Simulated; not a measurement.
## 1T-SbTeI bilayer (like faces together) in a perpendicular field

Aim: how the 1T-SbTeI bilayer (like faces together) screens a field along its normal, and what the field does to its bands. A positive field points along +c.

Method: plane-wave DFT, PBE-D4, built-in PAW, in the first sound run; inputs show where later runs differ.

### Step 1. Starting point

The cell holds 6 atoms: 2 I, 2 Sb and 2 Te. Its edges and angles: a = 4.277 Å, b = 4.277 Å, c = 50.155 Å, α = 90.0°, β = 90.0°, γ = 120.0°. Regions: layer 1: 1T-SbTeI, 3 atoms (1 I, 1 Sb and 1 Te); layer 2: 1T-SbTeI, 3 atoms (1 I, 1 Sb and 1 Te). Vacuum lies along c.

### Step 2. Relaxing the slab

The starting cell is a guess, so the in-plane lattice and the atoms are relaxed first, with the slab cut off from its images along the normal.

Input file input.yaml:

```yaml
crystal:
  lattice:
    - [4.27725, 0.0, 0.0]
    - [-2.138625, 3.7042071583, 0.0]
    - [0.0, 0.0, 50.1548611113]
  atoms:
    - { symbol: I, position: [0.6666666667, 0.3333333333, 0.4047464104] }
    - { symbol: Sb, position: [0.0, 0.0, 0.4372879173] }
    - { symbol: Te, position: [0.3333333333, 0.6666666667, 0.4671018928] }
    - { symbol: I, position: [0.0, 0.0, 0.5952535896] }
    - { symbol: Sb, position: [0.3333333333, 0.6666666667, 0.5627120827] }
    - { symbol: Te, position: [0.6666666667, 0.3333333333, 0.5328981072] }
  periodic: [true, true, false]
kpoints:
  mp_grid: { grid: [12, 12, 1] }
hamiltonian:
  xc: pbe
  dispersion: d4
scf:
  occupations: { method: fermi_dirac, width: 0.05 }
  convergence: { dr2_threshold: 1.0e-09 }
relax:
  f_tol: 0.004
  max_steps: 90
  cell: {}
output:
  write_potential: true
  write_density: true
  volumetric_format: npy
```

Command:

```bash
dft run input.yaml --threads 4 --pin off --max-ram 12288MiB --backend cpu --events-out ev --progress --plain --runs-dir out
```

Numbers of over 12 decimals in the logs are rounded to 6 here.

Log:

```text
Warning: relax.cell: scf.convergence.dr2_threshold = 1e-9 eV is looser than the 1.5690680487e-10 eV advised for a relaxation that steers and ends on the stress (1e-10 eV for each atom of the cell: 6, times the square of relax.cell.stress_2d_tol = 0.05 N/m over 19.6 Å (the atoms' height at the walk's start and 5 Å past either face), 2.557e-2 GPa, over a crystal's default 0.05). What an SCF threshold leaves in a stress goes as its square root, and in the free energy as the threshold itself, and one threshold admits the most on a small cell: [figures from the program's tests cut] Set scf.convergence.dr2_threshold to 1.5690680487e-10 eV or tighter. [rest of the remark cut]
Engine: dft, aarch64-unknown-linux-gnu
Pseudopotentials: kind: paw
Pseudopotential: I, paw, valence charge 17, recommended cutoff 420 eV (normal), I.paw
Pseudopotential: Sb, paw, valence charge 15, recommended cutoff 420 eV (normal), Sb.paw
Pseudopotential: Te, paw, valence charge 16, recommended cutoff 420 eV (normal), Te.paw
Functional definition: PBE
  parameter kappa = 0.804
  parameter beta = 0.066725
  exchange = pbe_x(kappa = kappa, mu = beta*pi^2/3)
  correlation = pbe_c(beta = beta)
Crystal: 6 atoms, lattice volume = 794.645 Å³
Basis set: ecut = 420 eV, 15473 PW (Γ), exchange–correlation on 60×60×720 points (8 copies of the dense FFT grid, shifted against one another)
Bands: 58, of which v1, the nominal top of the filled ones, is band 48 counted from 1 (47 counted from 0)
Symmetry: 6 space group operations
Space group: P3m1 (ITA 156), of the structure as read, at distance tolerance 9.3e-5 Å
k-points: 19 of 144 (time reversal used)
Non-local potential: I, projectors of the file, l = 0: 2, l = 1: 2, l = 2: 2, l = 3: 2
Non-local potential: Sb, projectors of the file, l = 0: 2, l = 1: 2, l = 2: 2, l = 3: 2
Non-local potential: Te, projectors of the file, l = 0: 2, l = 1: 2, l = 2: 2, l = 3: 2
PAW form: soft (Blöchl's): semilocal exchange-correlation on the pseudo side does not see the compensation charge
PAW one-centre angular grid: I, 590 points (default); XC on 64 Gauss nodes
PAW one-centre angular grid: Sb, 590 points (default); XC on 64 Gauss nodes
PAW one-centre angular grid: Te, 590 points (default); XC on 64 Gauss nodes
Initial density: superposition of atomic densities (neutral atoms: chi_scale 0, normalization atom), corrected by the library's trained network
Initial wavefunctions: pseudopotential atomic-orbital guess
Functional: x = pbe(κ = 0.804, μ = 0.219515), c = pbe(β = 0.066725)
SCF iter   1: F=—  HF=-41957.442439 eV  |F-HF|=—  |Δ(HF+E_count)|=         —  Δρ=8.31e-4  dr2=4.77e-2  ethr=1.77e-3  ⟨swp⟩=20.5  Hψ=7499  notcnv=0  defer=6
preconditioner: auto → Resta (q_TF=auto, 1.918 Å⁻¹)  ε∞=1.7  [insulator: Δε(μ)=0.503 eV  Ē_g=9.189 eV  σ=0.050 eV  W_gap=0.98  n_scr=120 (ndim 8)  ℏωp=7.9 eV  f_vac=0.735  D(μ)=0.01/eV (n_scr^D=0)  ε∞_Penn≈1.7  vacuum switching on, ρ_ref=6.1e-3 e/Å³]
SCF iter   2: F=—  HF=-41957.454711 eV  |F-HF|=—  |Δ(HF+E_count)|=   1.23e-2  Δρ=1.37e-3  dr2=2.11e-1  ethr=4.96e-5  ⟨swp⟩=4.7  Hψ=2785  notcnv=0  defer=60
SCF iter   3: F=—  HF=-41957.436992 eV  |F-HF|=—  |Δ(HF+E_count)|=   1.77e-2  Δρ=3.41e-4  dr2=5.44e-3  ethr=4.96e-5  ⟨swp⟩=3.4  Hψ=1488  notcnv=0  defer=60
SCF iter   4: F=—  HF=-41957.437302 eV  |F-HF|=—  |Δ(HF+E_count)|=   3.10e-4  Δρ=1.83e-4  dr2=1.55e-3  ethr=5.67e-6  ⟨swp⟩=2.7  Hψ=1441  notcnv=0  defer=60
SCF iter   5: F=—  HF=-41957.437589 eV  |F-HF|=—  |Δ(HF+E_count)|=   2.87e-4  Δρ=1.61e-4  dr2=3.05e-3  ethr=1.61e-6  ⟨swp⟩=2.5  Hψ=1335  notcnv=0  defer=60
SCF iter   6: F=—  HF=-41957.437442 eV  |F-HF|=—  |Δ(HF+E_count)|=   1.47e-4  Δρ=5.35e-5  dr2=3.39e-5  ethr=1.61e-6  ⟨swp⟩=2.2  Hψ=1212  notcnv=0  defer=60
SCF iter   7: F=—  HF=-41957.437448 eV  |F-HF|=—  |Δ(HF+E_count)|=   5.67e-6  Δρ=1.46e-5  dr2=2.36e-6  ethr=3.53e-8  ⟨swp⟩=3.2  Hψ=1853  notcnv=0  defer=60
SCF iter   8: F=—  HF=-41957.437241 eV  |F-HF|=—  |Δ(HF+E_count)|=   2.07e-4  Δρ=5.75e-6  dr2=2.24e-7  ethr=2.46e-9  ⟨swp⟩=3.5  Hψ=2312  notcnv=0  defer=60
SCF iter   9: F=—  HF=-41957.437241 eV  |F-HF|=—  |Δ(HF+E_count)|=   6.22e-7  Δρ=1.91e-6  dr2=5.40e-8  ethr=2.34e-10  ⟨swp⟩=3.0  Hψ=2038  notcnv=0  defer=60
SCF iter  10: F=—  HF=-41957.437241 eV  |F-HF|=—  |Δ(HF+E_count)|=   7.20e-8  Δρ=6.15e-7  dr2=3.85e-9  ethr=5.62e-11  ⟨swp⟩=2.9  Hψ=1982  notcnv=0  defer=60
SCF iter  11: F=-41957.437241 eV  HF=-41957.437241 eV  |F-HF|=6.69e-9  |Δ(HF+E_count)|=   1.22e-8  Δρ=2.44e-7  dr2=6.09e-10  ethr=1.04e-12  ⟨swp⟩=12.2  Hψ=7487  notcnv=0
SCF 1 converged in 11 iterations: F = -41957.437241 eV  dr2 = 6.09e-10
  greatest PAW one-centre occupation: 0.999 electrons in one spin orbital (limit 2), on the I atom at site 3 (counted from 0), in its partial waves of l = 2
relax step   1: F+E_penalty+E_count = -41957.43724128 eV  Δ(F+E_penalty+E_count) = +0.000e0 eV  max|allowed force component| = 1.988e0 eV/Å  Δτ_max = 0.0000 Å  P = +7.595 N/m  Ω = 794.645 Å³  fix = [c, alpha, beta]  reactions: c +0.000 N/m  (11 SCF iters, accepted)
Crystal: 6 atoms, lattice volume = 805.280 Å³
Basis set: ecut = 420 eV, 15653 PW (Γ), exchange–correlation on 60×60×720 points (8 copies of the dense FFT grid, shifted against one another)
Initial density: handed on by an earlier stage of this run
Initial wavefunctions: those handed on with the density
iter 1 solved again at ethr=3.47e-4 eV; its pass at ethr=3.10e-3 eV (dr2=3.33e-1 eV) is discarded
SCF iter   1: F=—  HF=-41958.369724 eV  |F-HF|=—  |Δ(HF+E_count)|=         —  Δρ=2.97e-3  dr2=3.37e-1  ethr=3.47e-4  ⟨swp⟩=2.7  Hψ=6991  notcnv=0
preconditioner: auto → Resta (q_TF=auto, 1.914 Å⁻¹)  ε∞=1.8  [insulator: Δε(μ)=0.652 eV  Ē_g=8.836 eV  σ=0.050 eV  W_gap=1.00  n_scr=120 (ndim 8)  ℏωp=7.9 eV  f_vac=0.727  D(μ)=0.00/eV (n_scr^D=0)  ε∞_Penn≈1.8  vacuum switching on, ρ_ref=5.7e-3 e/Å³]
SCF iter   2: F=—  HF=-41958.488387 eV  |F-HF|=—  |Δ(HF+E_count)|=   1.19e-1  Δρ=3.99e-3  dr2=1.93e0  ethr=3.47e-4  ⟨swp⟩=5.9  Hψ=2855  notcnv=0  defer=30  recentre
SCF iter   3: F=—  HF=-41958.342298 eV  |F-HF|=—  |Δ(HF+E_count)|=   1.46e-1  Δρ=1.89e-3  dr2=6.56e-2  ethr=3.47e-4  ⟨swp⟩=5.1  Hψ=1979  notcnv=0  defer=49
SCF iter   4: F=—  HF=-41958.335011 eV  |F-HF|=—  |Δ(HF+E_count)|=   7.29e-3  Δρ=6.97e-4  dr2=8.56e-3  ethr=6.83e-5  ⟨swp⟩=2.9  Hψ=1686  notcnv=0  defer=54
SCF iter   5: F=—  HF=-41958.335443 eV  |F-HF|=—  |Δ(HF+E_count)|=   4.32e-4  Δρ=3.63e-4  dr2=1.20e-2  ethr=8.92e-6  ⟨swp⟩=2.8  Hψ=1544  notcnv=0  defer=53
[...]
SCF iter  14: F=-41958.450531 eV  HF=-41958.450531 eV  |F-HF|=5.82e-11  |Δ(HF+E_count)|=  6.48e-10  Δρ=7.83e-8  dr2=4.03e-10  ethr=1.04e-12  ⟨swp⟩=7.3  Hψ=5472  notcnv=0
SCF 3 converged in 14 iterations: F = -41958.450531 eV  dr2 = 4.03e-10
relax step   3: F+E_penalty+E_count = -41958.45053104 eV  Δ(F+E_penalty+E_count) = -1.159e-1 eV  max|allowed force component| = 1.545e-1 eV/Å  Δτ_max = 0.1944 Å  P = -0.435 N/m  Ω = 792.708 Å³  energy of the carried Pulay correction = +8.185e-5 eV  fix = [c, alpha, beta]  reactions: c -0.000 N/m  (14 SCF iters, accepted)
[...]
relax step   4: F+E_penalty+E_count = -41958.46070227 eV  Δ(F+E_penalty+E_count) = -1.017e-2 eV  max|allowed force component| = 4.316e-2 eV/Å  Δτ_max = 0.0381 Å  P = -0.236 N/m  Ω = 782.640 Å³  energy of the carried Pulay correction = +5.105e-4 eV  fix = [c, alpha, beta]  reactions: c -0.000 N/m  (14 SCF iters, accepted)
[...]
relax step   5: F+E_penalty+E_count = -41958.46154213 eV  Δ(F+E_penalty+E_count) = -8.399e-4 eV  max|allowed force component| = 1.027e-2 eV/Å  Δτ_max = 0.0199 Å  P = -0.089 N/m  Ω = 779.883 Å³  energy of the carried Pulay correction = +6.289e-4 eV  fix = [c, alpha, beta]  reactions: c -0.000 N/m  (10 SCF iters, accepted)
[...]
relax step   6: F+E_penalty+E_count = -41958.46163803 eV  Δ(F+E_penalty+E_count) = -9.590e-5 eV  max|allowed force component| = 5.754e-3 eV/Å  Δτ_max = 0.0026 Å  P = +0.018 N/m  Ω = 778.966 Å³  energy of the carried Pulay correction = +6.683e-4 eV  fix = [c, alpha, beta]  reactions: c +0.000 N/m  (8 SCF iters, accepted)
[...]
relax step   7: F+E_penalty+E_count = -41958.46165265 eV  Δ(F+E_penalty+E_count) = -1.462e-5 eV  max|allowed force component| = 1.028e-3 eV/Å  Δτ_max = 0.0023 Å  P = +0.000 N/m  Ω = 778.875 Å³  energy of the carried Pulay correction = +6.722e-4 eV  fix = [c, alpha, beta]  reactions: c +0.000 N/m  (8 SCF iters, accepted)
Initial wavefunctions: pseudopotential atomic-orbital guess (no wavefunctions were taken with the density)
iter 1 solved again at ethr=2.90e-6 eV; its pass at ethr=3.10e-3 eV (dr2=2.78e-3 eV) is discarded
SCF iter   1: F=—  HF=-41958.461229 eV  |F-HF|=—  |Δ(HF+E_count)|=         —  Δρ=9.47e-6  dr2=1.51e-7  ethr=2.90e-6  ⟨swp⟩=5.3  Hψ=10638  notcnv=0
eigensolver tolerance schedule: the retry pair's looser diagonalisation over-reported the residual by 18391.71 of it (diagonalisation noise at an unbounded share of the residual, at the tolerance the schedule requests for it); recorded, not acted on — ethr = c·dr2/N_el stays at c = 1.0e-1
preconditioner: auto → Resta (q_TF=auto, 1.925 Å⁻¹)  ε∞=1.8  [insulator: Δε(μ)=0.867 eV  Ē_g=8.724 eV  σ=0.050 eV  W_gap=1.00  n_scr=108 (ndim 8)  ℏωp=8.0 eV  f_vac=0.717  D(μ)=0.00/eV (n_scr^D=0)  ε∞_Penn≈1.8  vacuum switching on, ρ_ref=5.5e-3 e/Å³]
SCF iter   2: F=—  HF=-41958.461016 eV  |F-HF|=—  |Δ(HF+E_count)|=   2.12e-4  Δρ=4.49e-6  dr2=8.72e-8  ethr=1.58e-10  ⟨swp⟩=5.5  Hψ=3752  notcnv=0
SCF iter   3: F=—  HF=-41958.461016 eV  |F-HF|=—  |Δ(HF+E_count)|=   7.60e-8  Δρ=2.65e-6  dr2=6.09e-7  ethr=9.08e-11  ⟨swp⟩=3.3  Hψ=2125  notcnv=0  recentre
SCF iter   4: F=—  HF=-41958.461016 eV  |F-HF|=—  |Δ(HF+E_count)|=   2.59e-8  Δρ=1.92e-6  dr2=1.41e-7  ethr=9.08e-11  ⟨swp⟩=2.0  Hψ=1242  notcnv=0
SCF iter   5: F=—  HF=-41958.461016 eV  |F-HF|=—  |Δ(HF+E_count)|=   6.05e-9  Δρ=8.46e-7  dr2=6.26e-8  ethr=9.08e-11  ⟨swp⟩=2.2  Hψ=1320  notcnv=0
SCF iter   6: F=-41958.461016 eV  HF=-41958.461016 eV  |F-HF|=4.66e-10  |Δ(HF+E_count)|=   3.51e-9  Δρ=3.86e-7  dr2=5.48e-10  ethr=1.04e-12  ⟨swp⟩=16.3  Hψ=8536  notcnv=0
SCF 8 converged in 6 iterations: F = -41958.461016 eV  dr2 = 5.48e-10
relax step   8: F+E_penalty+E_count = -41958.46101625 eV  Δ(F+E_penalty+E_count) = +6.364e-4 eV  max|allowed force component| = 1.011e-3 eV/Å  Δτ_max = 0.0000 Å  P = -0.001 N/m  Ω = 778.875 Å³  fix = [c, alpha, beta]  reactions: c -0.000 N/m  stress off target by 1.49e-3 N/m on what of the cell is left free  SCF on the basis re-selected at this cell (its energy is not comparable with the rows above)  (6 SCF iters)
basis re-selected at this cell: Δ(F+E_penalty+E_count) = +6.364e-4 eV, ΔP = -0.002 N/m vs the last step (what re-selecting the basis moved, of the pressure what is left beyond the Pulay correction that the steps carried, after the strain that the cell walked since its last selection, with what the two solves' SCF thresholds leave and, on support functions, any second-order correction that the steps lacked; it is no m [...]
WARN: The output density's exchange-correlation potential varies sharply where the density is thin. Do not read a vacuum level from v_tot or v_xc, or from such a field of the output density. On a cell that repeats whose density bears no net charge and no dipole along the vacuum's axis use v_es (v_loc + v_h of the components); under efield.dipole_correction with no amplitude use v_es + v_field, which holds any externa [...]
SCF converged after 6 iterations
Free energy (F): -41958.461016 eV
Harris-Foulkes:  -41958.461016 eV  (|F-HF|=4.66e-10)
Internal energy: -41958.461012 eV  (E = F + TS)
E sigma→0 (E₀):  -41958.461014 eV
Entropy (-TS):   -0.000004 eV (-0.001 meV/atom)
Fermi energy:    -4.702228 eV
--- Per-component energies (eV) ---
  E_band       = -2909.109181
  E_kinetic    = 1149.847900
  E_local      = -453433.160741  (includes V_loc(G=0)·N_el)
  E_nonlocal   = -81.340106
  E_hartree    = 226342.152898
  E_xc         = -780.879958
  E_vxc        = -656.572093  (∫ρ·V_xc dr)
  E_paw        = -28102.446949  (= ΣΔE_a)
  E_vpaw       = -2572.189468  (= ΣTr[D̂ρ^β])
  E_aug_tail   = -0.000376  (compensation charges beyond the density's cutoff)
  E_ewald      = 212949.696367
  E_disp       = -2.330047  (pairwise vdW)
  E_smearing   = -0.000004  (= −TS)
  E_closure    = -0.000000  (closes the sum)
  Σ components = -41958.461016   (vs F -41958.461016, Δ=0.00e0)
--- Forces (eV/Å), atoms counted from 1 ---
  atom   1  I      0.00000000     0.00000000    -0.00048414
  atom   2  Sb    -0.00000000     0.00000000     0.00088454
  atom   3  Te    -0.00000000    -0.00000000    -0.00071820
  atom   4  I      0.00000000     0.00000000     0.00048957
  atom   5  Sb    -0.00000000     0.00000000    -0.00101148
  atom   6  Te     0.00000000    -0.00000000     0.00083901
  max |Σ_I F_I| component: 7.05e-7 eV/Å
--- 2D stress c σ (N/m, compression-positive) ---
       -0.001490       0.000000       0.000000
        0.000000      -0.001490      -0.000000
        0.000000      -0.000000      -0.000000
  P = ½ c Tr σ = -0.0015 N/m
--- Band table (eV; the first three rows and the last of 19) ---
  k-point 0: bands = [... 44 lower, -6.4366, -6.2714, -6.2714, -5.1557, -4.2891, -4.0328, -3.8491, -3.8491, ... 6 higher]
  k-point 1: bands = [... 44 lower, -6.4244, -6.2501, -5.8594, -5.2212, -4.0773, -3.8992, -3.7459, -3.5913, ... 6 higher]
  k-point 2: bands = [... 44 lower, -6.4734, -6.2723, -5.6954, -5.4969, -4.0742, -3.5934, -3.5197, -3.2294, ... 6 higher]
  k-point 18: bands = [... 44 lower, -7.3359, -6.8906, -6.2217, -6.0841, -3.3869, -3.3803, -2.8757, -2.2151, ... 6 higher]
  the weakly bound empty levels are not read free of the cell's end (no_gap_told)
--- Relaxed structure (7 steps of the walk, 7 accepted, 1 SCFs on fresh bases) ---
  F+E_penalty+E_count = -41958.46101625 eV   max|allowed force component| = 1.011e-3 eV/Å   (the final SCF, on the basis selected at the relaxed cell)
  cell:  # Å, volume = 778.8748 Å³
    - [4.234596, 0.0, 0]
    - [-2.117298, 3.667268, 0]
    - [0, 0, 50.1548611113]
  atoms:
    - { symbol: I, position: [0.666667, 0.333333, 0.395862] }
    - { symbol: Sb, position: [-1.6044672674623581e-19, -3.2089345349247004e-19, 0.436648] }
    - { symbol: Te, position: [0.333333, 0.666667, 0.470646] }
    - { symbol: I, position: [2.2298316676909825e-18, 4.459663335381966e-18, 0.604154] }
    - { symbol: Sb, position: [0.333333, 0.666667, 0.563367] }
    - { symbol: Te, position: [0.666667, 0.333333, 0.529323] }
```

Wall time 4 min (4 threads of Arm Neoverse V1, shared host); peak memory 1.6 GiB; 16 min of CPU time.

The steps of the relaxation:

| step | energy less that of the first step (eV) | largest force component (eV/Å) | volume (Å³) |
| --- | --- | --- | --- |
| 1 | 0.0000 | 1.9878 | 794.64 |
| 2 | -0.8974 | 0.6473 | 805.28 |
| 3 | -1.0133 | 0.1545 | 792.71 |
| 4 | -1.0235 | 0.0432 | 782.64 |
| 5 | -1.0243 | 0.0103 | 779.88 |
| 6 | -1.0244 | 0.0058 | 778.97 |
| 7 | -1.0244 | 0.0010 | 778.87 |
| 8* | -1.0238 | 0.0010 | 778.87 |

Relaxation steps marked * repeat the geometry before them on a plane-wave basis chosen anew for their cell, so energy and pressure can jump there.

Forces are held to the 6 operations that the run works with; a distortion that breaks them can't arise in this run.

| cell as run | before | after | change |
| --- | --- | --- | --- |
| a (Å) | 4.277 | 4.235 | -1.0 % |
| b (Å) | 4.277 | 4.235 | -1.0 % |

The atoms that moved most (Å, along periodic axes as changes of fractional coordinates times the final cell, across vacuum about the mean position):

| atom | dx | dy | dz | length |
| --- | --- | --- | --- | --- |
| I4 | 0.000 | 0.000 | 0.446 | 0.446 |
| I1 | 0.000 | 0.000 | -0.446 | 0.446 |
| Te6 | 0.000 | 0.000 | -0.179 | 0.179 |
| Te3 | 0.000 | 0.000 | 0.178 | 0.178 |
| Sb5 | 0.000 | 0.000 | 0.033 | 0.033 |
| Sb2 | 0.000 | 0.000 | -0.032 | 0.032 |

The relaxed structure:

```xyz
6
Lattice="4.2346 0.0000 0.0000 -2.1173 3.6673 0.0000 0.0000 0.0000 50.1549" Properties=species:S:1:pos:R:3
I     2.1173    1.2224   19.8544
Sb    0.0000    0.0000   21.9000
Te    0.0000    2.4448   23.6052
I     0.0000    0.0000   30.3012
Sb    0.0000    2.4448   28.2556
Te    2.1173    1.2224   26.5481
```

The lattice constant a goes from 4.277 to 4.235 Å.

[end of part 1 of 4]

[Logs are printed without paths, hosts, clocks, repeated set-up lines and the standing remarks that a program may print on its own settings, such as how far it seeks lower states.]

[Hosts, paths, dates, database ids (printed as entryN), source tags and the programs' standing remarks are cut or masked in the printed files.]

[Maps of the electrostatic potential energy from the program leave out the sawtooth potential of an applied field or a dipole correction, so their vacuum need not be flat; planar profiles and work functions include it.]
